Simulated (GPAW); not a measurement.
An input for GPAW 26.7.0 (BiAs (buckled honeycomb monolayer)):

```python
import json
import numpy as np
from gpaw.mpi import world
from gpaw.response.g0w0 import G0W0

gw = G0W0('full.gpw',
    filename='gw',
    kpts=[0],
    bands=(8, 12),
    ecut=24,
    nbands=43,
    truncation='2D',
    integrate_gamma='sphere',
    q0_correction=True,
    frequencies={'type': 'nonlinear', 'domega0': 0.15, 'omega2': 15.0},
    eta=0.1,
    nblocksmax=True)
gw.calculate()
res = {mode: {k: v for k, v in r.items() if k != 'sigma_eskwn'}
       for mode, r in gw.all_results.items()}

if world.rank == 0:
    with open('result.json', 'w') as f:
        json.dump(res, f, default=lambda x: x.tolist())
```

```sh
mpirun -n 8 gpaw python run.py
```

The stored states that it reads are on a 9×9×1 mesh. The cell holds 2 atoms: 1 As and 1 Bi. Its edges and angles: a = 3.882 Å, b = 3.882 Å, c = 12.500 Å, α = 90.0°, β = 90.0°, γ = 120.0°. Vacuum lies along c.

Q: Estimate wall time and host memory on 8 MPI ranks of Intel Xeon at 2.60GHz (Ice Lake), shared host.

It took 24 s; on shared hardware allow 12 s to 47 s. Peak host memory was 2.2 GiB.

The screening grows as filled bands × empty bands × pairs of k points, times the square of the screening basis for the matrix.

[Paths, hosts, dates, memory and timing lines, banners, echoed tables and standing remarks are left out of the program output.]

[Logs are printed without paths, hosts, clocks, repeated set-up lines and the standing remarks that a program may print on its own settings, such as how far it seeks lower states.]

[Runs of the session that timed out or met a known fault of the program may be left out.]

[Hosts, paths, dates, database ids (printed as entryN), source tags and the programs' standing remarks are cut or masked in the printed files.]
